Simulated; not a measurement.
# A ladder of settings on (5,5) carbon nanotube (60 atoms), part 2 of 3

Aim: see how far forces and energy of (5,5) carbon nanotube (60 atoms) move when the settings change, and what each change costs. A setting counts as converged where the r.m.s. difference of forces stays under 1 % of the r.m.s. force.

Kohn-Sham DFT, PBE+D3(BJ), PAW (set soft_2), plane waves.

So far. Step 4 (K-mesh 1×1×3): Forces differ from the reference by 75 meV/Å r.m.s., 26 % of their size, far over a tolerance of 1 %; the energy by -4.8 meV/atom. This is the tighter run, so the reference isn't converged in this setting (nor is this run shown to be). Step 5 (Cutoff 600 eV): Forces differ from the reference by 0.097 meV/Å r.m.s., 0.034 % of their size, well within a tolerance of 1 %; the energy by -3.1 meV/atom.

**6. Cutoff 300 eV**

The basis is cut, and this run measures the price in accuracy. It goes from 420 to 300 eV.

File input.yaml:

```yaml
crystal:
  lattice:
    - [15.63316, 0.0, 0.0]
    - [0.0, 15.7442, 0.0]
    - [0.0, 0.0, 7.29523]
  atoms:
    [... the 60 atom lines of step 2 ...]
kpoints:
  mp_grid: { grid: [1, 1, 2] }
hamiltonian:
  xc: pbe
  dispersion: d3bj
scf:
  occupations: { method: fermi_dirac, width: 0.05 }
output:
  forces: true
  populations: true
  dos:
    method: { smearing: { sigma: 0.15 } }
    de: 0.1
    projected: { site_lists: { C: [C] } }
  eigenvalues: true
basis:
  ecutwfc: "300 eV"
```

Command:

```sh
$ dft run input.yaml --threads 4 --pin off --max-ram 8192MiB --backend cpu --events-out ev --progress --plain --runs-dir out
```

Numbers of over 12 decimals in the logs are rounded to 6 here.

What it wrote:

```text
[...]
Warning: basis.ecutwfc = 300 eV is below the records' recommended 420 eV, and the density's cutoff is lower with it unless basis.ecutrho_ratio is high enough to keep the records' density cutoff: compare with a run at a higher cutoff
[...]
Crystal: 60 atoms, lattice volume = 1795.587 Å³
Basis set: ecut = 300 eV, 21209 PW (Γ), exchange–correlation on 180×180×90 points (8 copies of the dense FFT grid, shifted against one another)
Bands: 180, of which v1, the nominal top of the filled ones, is band 120 counted from 1 (119 counted from 0)
Symmetry: 24 space group operations
[...]
k-points: 2
[...]
SCF iter   1: F=—  HF=-15042.881036 eV  |F-HF|=—  |Δ(HF+E_count)|=         —  Δρ=5.88e-3  dr2=2.47e-1  ethr=1.77e-3  ⟨swp⟩=14.0  Hψ=2376  notcnv=0  defer=53
[...]
SCF iter   8: F=-15042.975154 eV  HF=-15042.975154 eV  |F-HF|=3.89e-9  |Δ(HF+E_count)|=   3.28e-8  Δρ=1.09e-6  dr2=1.66e-8  ethr=4.17e-11  ⟨swp⟩=23.0  Hψ=2686  notcnv=0
SCF 1 converged in 8 iterations: F = -15042.975154 eV  dr2 = 1.66e-8
[...]
SCF converged after 8 iterations
Free energy (F): -15042.975154 eV
[...]
Internal energy: -15042.965342 eV  (E = F + TS)
E sigma→0 (E₀):  -15042.970248 eV
Entropy (-TS):   -0.009812 eV (-0.164 meV/atom)
Fermi energy:    -0.799924 eV
[...]
--- Forces (eV/Å), atoms counted from 1 ---
  atom   1  C      0.44446779    -0.29082772     0.00000000
  atom   2  C      0.18102277     0.49311052     0.00000000
  atom   3  C      0.52278838     0.01883280     0.00000000
  atom   4  C     -0.13463614     0.51155966     0.00000000
  atom   5  C      0.41429133     0.32692607    -0.00000000
  atom   6  C     -0.41429133     0.32692607    -0.00000000
  atom   7  C      0.13463614     0.51155966    -0.00000000
  atom   8  C     -0.52278838     0.01883280     0.00000000
  atom   9  C     -0.18102277     0.49311052    -0.00000000
  atom  10  C     -0.44446779    -0.29082772    -0.00000000
  atom  11  C     -0.44446779     0.29082772     0.00000000
  atom  12  C     -0.18102277    -0.49311052    -0.00000000
  atom  13  C     -0.52278838    -0.01883280     0.00000000
  atom  14  C      0.13463614    -0.51155966     0.00000000
[...]
atom  59  C      0.18102277    -0.49311052     0.00000000
  atom  60  C      0.44446779     0.29082772     0.00000000
  max |Σ_I F_I| component: 2.22e-16 eV/Å
--- Band table (eV) ---
[...]
--- Löwdin populations: 60 sites ---
  site symbol       q [e]
     0      C      3.9566
     1      C      3.9567
     2      C      3.9566
[...]
59      C      3.9566
  spilling = 0.010834 (of n_electrons = 240.000000)
```

The job ended after 10 s (4 threads of Intel Xeon Platinum 8488C (Sapphire Rapids), shared host; peak memory 2.2 GiB; 39 s of CPU time).

The program notes that the cutoff lies under the one recommended for these potentials.

Forces differ from the reference by 33 meV/Å r.m.s., 12 % of their size, far over a tolerance of 1 %; the energy by +126 meV/atom. The setting is coarser than the default on purpose.

**7. Own harder PAW set (820 eV)**

The potentials are swapped, which tests an error that a higher cutoff doesn't remove. Both sets freeze the same number of core electrons. Besides, the cutoff goes from 420 to 820 eV.

This step: Kohn-Sham DFT, PBE+D3(BJ), PAW (dft set), plane waves.

input.yaml, the sections that differ from step 6:

```yaml
hamiltonian:
  xc: pbe
  dispersion: d3bj
  pseudopotentials: { kind: paw, source: dft }
output:
  forces: true
  populations: true
  dos:
    method: { smearing: { sigma: 0.1 } }
    de: 0.1
    projected: { site_lists: { C: [C] } }
  eigenvalues: true
# crystal, kpoints, scf: as in step 6
# basis: removed
```

What it wrote:

```text
[...]
Crystal: 60 atoms, lattice volume = 1795.587 Å³
Basis set: ecut = 820 eV, 95683 PW (Γ), exchange–correlation on 300×300×144 points (8 copies of the dense FFT grid, shifted against one another)
Bands: 180, of which v1, the nominal top of the filled ones, is band 120 counted from 1 (119 counted from 0)
Symmetry: 24 space group operations
[...]
k-points: 2
[...]
SCF iter   1: F=—  HF=-15092.592486 eV  |F-HF|=—  |Δ(HF+E_count)|=         —  Δρ=7.46e-2  dr2=9.32e1  ethr=3.10e-3  ⟨swp⟩=9.0  Hψ=2372  notcnv=0  defer=82
[...]
SCF iter  11: F=-15050.680167 eV  HF=-15050.680167 eV  |F-HF|=3.95e-10  |Δ(HF+E_count)|=   5.12e-9  Δρ=2.77e-7  dr2=7.87e-10  ethr=3.77e-12  ⟨swp⟩=4.0  Hψ=1040  notcnv=0
SCF iter  12: F=-15050.680167 eV  HF=-15050.680167 eV  |F-HF|=8.91e-11  |Δ(HF+E_count)|=  6.42e-10  Δρ=7.32e-8  dr2=9.05e-11  ethr=1.00e-12  ⟨swp⟩=1.0  Hψ=873  notcnv=0
SCF 1 converged in 12 iterations: F = -15050.680167 eV  dr2 = 9.05e-11
[...]
SCF converged after 12 iterations
an eigenvalue changed by more than its tolerance at an iteration that met the thresholds in force, so the SCF went on 2 times: the last check was not made
the last check of whether an eigenvalue changes by more than its tolerance under the output density was not made (no_room)
Free energy (F): -15050.680167 eV
[...]
Internal energy: -15050.670099 eV  (E = F + TS)
E sigma→0 (E₀):  -15050.675133 eV
Entropy (-TS):   -0.010068 eV (-0.168 meV/atom)
Fermi energy:    -0.800628 eV
[...]
Σ components = -15050.680167   (vs F -15050.680167, Δ=0.00e0)
--- Forces (eV/Å), atoms counted from 1 ---
  atom   1  C      0.38333851    -0.30536136    -0.00000000
  atom   2  C      0.13263290     0.47100278    -0.00000000
  atom   3  C      0.48794250    -0.02056728     0.00000000
  atom   4  C     -0.16899573     0.45959771    -0.00000000
[...]
atom  60  C      0.38333851     0.30536136    -0.00000000
  max |Σ_I F_I| component: 3.89e-16 eV/Å
--- Band table (eV) ---
[...]
--- Löwdin populations: 60 sites ---
  site symbol       q [e]
     0      C      3.9577
     1      C      3.9576
     2      C      3.9577
[...]
59      C      3.9577
  spilling = 0.010586 (of n_electrons = 240.000000)
```

The job ended after 58 s (4 threads; peak memory 7.2 GiB; 3.6 min of CPU time).

Keys that differ from the reference: hamiltonian.pseudopotentials.kind = "paw" and hamiltonian.pseudopotentials.source = "dft".

Forces differ from the reference by 0.67 meV/Å r.m.s., 0.24 % of their size. It took 58 s and 12 cycles; the reference's time can't be set against it, since the two runs asked for unlike analyses.

**8. Γ point alone**

Γ alone is the cheapest sampling; it is sound only if the cell is large enough.

This step: Kohn-Sham DFT, PBE+D3(BJ), PAW (set soft_2), plane waves.

input.yaml, the sections that differ from step 7:

```yaml
kpoints:
  mp_grid: { grid: [1, 1, 1] }
hamiltonian:
  xc: pbe
  dispersion: d3bj
output:
  forces: true
  populations: true
  dos:
    method: { smearing: { sigma: 0.08 } }
    de: 0.1
    projected: { site_lists: { C: [C] } }
  eigenvalues: true
# crystal, scf: as in step 7
```

What it wrote:

```text
[...]
Crystal: 60 atoms, lattice volume = 1795.587 Å³
Basis set: ecut = 420 eV, 35053 PW (Γ), exchange–correlation on 216×216×100 points (8 copies of the dense FFT grid, shifted against one another)
Bands: 180, of which v1, the nominal top of the filled ones, is band 120 counted from 1 (119 counted from 0)
Symmetry: 24 space group operations
[...]
k-points: 1
[...]
SCF iter   1: F=—  HF=-15046.647644 eV  |F-HF|=—  |Δ(HF+E_count)|=         —  Δρ=3.39e-3  dr2=1.80e-1  ethr=1.77e-3  ⟨swp⟩=8.0  Hψ=974  notcnv=0  defer=46
[...]
SCF iter   8: F=-15046.676856 eV  HF=-15046.676856 eV  |F-HF|=1.20e-8  |Δ(HF+E_count)|=   2.91e-8  Δρ=9.37e-7  dr2=2.21e-8  ethr=4.17e-11  ⟨swp⟩=5.0  Hψ=625  notcnv=0
SCF 1 converged in 8 iterations: F = -15046.676856 eV  dr2 = 2.21e-8
[...]
SCF converged after 8 iterations
Free energy (F): -15046.676856 eV
[...]
Internal energy: -15046.655684 eV  (E = F + TS)
E sigma→0 (E₀):  -15046.666270 eV
Entropy (-TS):   -0.021172 eV (-0.353 meV/atom)
Fermi energy:    -0.813498 eV
[...]
--- Forces (eV/Å), atoms counted from 1 ---
  atom   1  C      0.39877936    -0.49319415     0.00000000
  atom   2  C      0.03467635     0.63219578     0.00000000
  atom   3  C      0.61110840    -0.16313276     0.00000000
  atom   4  C     -0.34265944     0.53226502    -0.00000000
  atom   5  C      0.59256666     0.22740141     0.00000000
  atom   6  C     -0.59256666     0.22740141    -0.00000000
  atom   7  C      0.34265944     0.53226502    -0.00000000
  atom   8  C     -0.61110840    -0.16313276    -0.00000000
  atom   9  C     -0.03467635     0.63219578     0.00000000
  atom  10  C     -0.39877936    -0.49319415     0.00000000
  atom  11  C     -0.39877936     0.49319415     0.00000000
  atom  12  C     -0.03467635    -0.63219578     0.00000000
  atom  13  C     -0.61110840     0.16313276     0.00000000
  atom  14  C      0.34265944    -0.53226502     0.00000000
[...]
atom  59  C      0.03467635    -0.63219578     0.00000000
  atom  60  C      0.39877936     0.49319415     0.00000000
  max |Σ_I F_I| component: 6.66e-16 eV/Å
--- Band table (eV) ---
[...]
--- Löwdin populations: 60 sites ---
  site symbol       q [e]
     0      C      3.9572
     1      C      3.9572
     2      C      3.9573
[...]
59      C      3.9572
  spilling = 0.010688 (of n_electrons = 240.000000)
```

It took 8.9 s on 4 threads; peak memory 1.4 GiB; 31 s of CPU time.

Forces differ from the reference by 108 meV/Å r.m.s., 38 % of their size, far over a tolerance of 1 %; the energy by +65 meV/atom. The setting is coarser than the default on purpose.

**9. Functional LDA (no dispersion)**

LDA has no gradient correction and tends to overbind. Besides, the dispersion term is dropped.

This step: Kohn-Sham DFT, LDA, PAW (set soft_2), plane waves.

input.yaml, the sections that differ from step 8:

```yaml
kpoints:
  mp_grid: { grid: [1, 1, 2] }
hamiltonian:
  xc: lda
output:
  forces: true
  populations: intrinsic
  dos:
    method: { smearing: { sigma: 0.1 } }
    de: 0.1
    projected: { site_lists: { C: [C] } }
  eigenvalues: true
# crystal, scf: as in step 8
```

What it wrote:

```text
[...]
Crystal: 60 atoms, lattice volume = 1795.587 Å³
Basis set: ecut = 420 eV, 35053 PW (Γ)
Bands: 180, of which v1, the nominal top of the filled ones, is band 120 counted from 1 (119 counted from 0)
Symmetry: 24 space group operations
[...]
k-points: 2
[...]
SCF iter   1: F=—  HF=-14566.782213 eV  |F-HF|=—  |Δ(HF+E_count)|=         —  Δρ=3.59e-3  dr2=1.26e-1  ethr=1.77e-3  ⟨swp⟩=14.0  Hψ=2369  notcnv=0  defer=57
[...]
SCF iter   7: F=—  HF=-14566.817348 eV  |F-HF|=—  |Δ(HF+E_count)|=   2.32e-6  Δρ=5.83e-6  dr2=7.04e-7  ethr=5.25e-9  ⟨swp⟩=2.0  Hψ=349  notcnv=0  defer=77
SCF iter   8: F=-14566.817348 eV  HF=-14566.817348 eV  |F-HF|=6.62e-8  |Δ(HF+E_count)|=   1.45e-7  Δρ=1.57e-6  dr2=7.67e-8  ethr=4.17e-11  ⟨swp⟩=24.5  Hψ=3051  notcnv=0
SCF 1 converged in 8 iterations: F = -14566.817348 eV  dr2 = 7.67e-8
[...]
SCF converged after 8 iterations
Free energy (F): -14566.817348 eV
[...]
Internal energy: -14566.806888 eV  (E = F + TS)
E sigma→0 (E₀):  -14566.812118 eV
Entropy (-TS):   -0.010459 eV (-0.174 meV/atom)
Fermi energy:    -1.093375 eV
[...]
Σ components = -14566.817348   (vs F -14566.817348, Δ=0.00e0)
--- Forces (eV/Å), atoms counted from 1 ---
  atom   1  C      0.19186694    -0.32896716    -0.00000000
  atom   2  C     -0.03606593     0.37799536     0.00000000
  atom   3  C      0.34744987    -0.15212955    -0.00000000
  atom   4  C     -0.25073117     0.28521843     0.00000000
[...]
atom  60  C      0.19186694     0.32896716    -0.00000000
  max |Σ_I F_I| component: 8.05e-16 eV/Å
--- Band table (eV) ---
[...]
--- intrinsic populations: 60 sites ---
  site symbol       q [e]
     0      C      4.0000
     1      C      4.0000
     2      C      4.0000
[...]
59      C      4.0000
  spilling = -0.000000 (of n_electrons = 240.000000)
```

It took 16 s on 4 threads; peak memory 3.3 GiB; 61 s of CPU time.

Keys that differ from the reference: hamiltonian.dispersion removed and hamiltonian.xc = "lda".

Forces differ from the reference by 112 meV/Å r.m.s., 39 % of their size.

**10. Dispersion D4**

One dispersion term is swapped for another; the reference holds D3(BJ). Such a term doesn't depend on the density, so the levels stay.

This step: Kohn-Sham DFT, PBE+D4, PAW (set soft_2), plane waves.

input.yaml, the sections that differ from step 9:

```yaml
hamiltonian:
  xc: pbe
  dispersion: d4
output:
  forces: true
  populations: true
  dos:
    method: { smearing: { sigma: 0.08 } }
    de: 0.1
    projected: { site_lists: { C: [C] } }
  eigenvalues: true
# crystal, kpoints, scf: as in step 9
```

What it wrote:

```text
[...]
Crystal: 60 atoms, lattice volume = 1795.587 Å³
Basis set: ecut = 420 eV, 35053 PW (Γ), exchange–correlation on 216×216×100 points (8 copies of the dense FFT grid, shifted against one another)
Bands: 180, of which v1, the nominal top of the filled ones, is band 120 counted from 1 (119 counted from 0)
Symmetry: 24 space group operations
[...]
k-points: 2
[...]
SCF iter   1: F=—  HF=-15051.659740 eV  |F-HF|=—  |Δ(HF+E_count)|=         —  Δρ=2.87e-3  dr2=1.34e-1  ethr=1.77e-3  ⟨swp⟩=11.0  Hψ=2234  notcnv=0  defer=68
[...]
SCF iter   6: F=—  HF=-15051.702556 eV  |F-HF|=—  |Δ(HF+E_count)|=   2.36e-5  Δρ=4.15e-6  dr2=8.71e-7  ethr=1.66e-8  ⟨swp⟩=2.0  Hψ=414  notcnv=0  defer=93
SCF iter   7: F=-15051.702556 eV  HF=-15051.702556 eV  |F-HF|=4.75e-9  |Δ(HF+E_count)|=   8.24e-8  Δρ=9.95e-7  dr2=2.84e-8  ethr=4.17e-11  ⟨swp⟩=25.0  Hψ=3106  notcnv=0
SCF 1 converged in 7 iterations: F = -15051.702556 eV  dr2 = 2.84e-8
[...]
SCF converged after 7 iterations
Free energy (F): -15051.702556 eV
[...]
Internal energy: -15051.692444 eV  (E = F + TS)
E sigma→0 (E₀):  -15051.697500 eV
Entropy (-TS):   -0.010112 eV (-0.169 meV/atom)
Fermi energy:    -0.810566 eV
[...]
Σ components = -15051.702556   (vs F -15051.702556, Δ=0.00e0)
--- Forces (eV/Å), atoms counted from 1 ---
  atom   1  C      0.34132159    -0.31020169     0.00000000
  atom   2  C      0.09497320     0.45102609     0.00000000
  atom   3  C      0.45720027    -0.05013810     0.00000000
  atom   4  C     -0.18705574     0.42094840    -0.00000000
[...]
atom  60  C      0.34132159     0.31020169     0.00000000
  max |Σ_I F_I| component: 5.55e-16 eV/Å
--- Band table (eV) ---
[...]
--- Löwdin populations: 60 sites ---
  site symbol       q [e]
     0      C      3.9570
     1      C      3.9570
     2      C      3.9571
[...]
59      C      3.9570
  spilling = 0.010741 (of n_electrons = 240.000000)
```

Run time: 16 s. Hardware: 4 threads; peak memory 3.4 GiB; 60 s of CPU time.

Forces differ from the reference by 25 meV/Å r.m.s., 8.9 % of their size.

**11. All settings compared**

Differences are against the plane-wave reference (Kohn-Sham DFT, PBE+D3(BJ), PAW (set soft_2), plane waves), whose r.m.s. force component is 0.283 eV/Å. Energies are set beside the reference only for runs with its functional, potentials and electron count. Times are for 4 threads of Intel Xeon Platinum 8488C (Sapphire Rapids), shared host. The reference's time includes ELF and grids, which some other runs skip.

| run | Δ force, r.m.s. (meV/Å) | share of r.m.s. force (%) | Δ energy (meV/atom) | cycles | time | host memory (GiB) |
| --- | --- | --- | --- | --- | --- | --- |
| reference | - | - | - | 7 | 18 s | 3.4 |
| functional r2SCAN+D3(BJ) (500 eV) | 54.2 | 19.1 | - | 8 | 39 s | 6.4 |
| k-mesh 1×1×3 | 74.9 | 26.4 | -4.79 | 8 | 23 s | 3.7 |
| cutoff 600 eV | 0.097 | 0.0342 | -3.12 | 8 | 28 s | 5.6 |
| cutoff 300 eV | 32.7 | 11.6 | 126 | 8 | 10 s | 2.2 |
| own harder PAW set (820 eV) | 0.674 | 0.238 | - | 12 | 58 s | 7.2 |
| Γ point alone | 108 | 38.3 | 64.8 | 8 | 8.9 s | 1.4 |
| functional LDA (no dispersion) | 112 | 39.5 | - | 8 | 16 s | 3.3 |
| dispersion D4 | 25.1 | 8.87 | - | 7 | 16 s | 3.4 |

(Part 2 of 3 ends here.)

[Logs are printed without paths, hosts, clocks, repeated set-up lines and the standing remarks that a program may print on its own settings, such as how far it seeks lower states.]

[Hosts, paths, dates, database ids (printed as entryN), source tags and the programs' standing remarks are cut or masked in the printed files.]
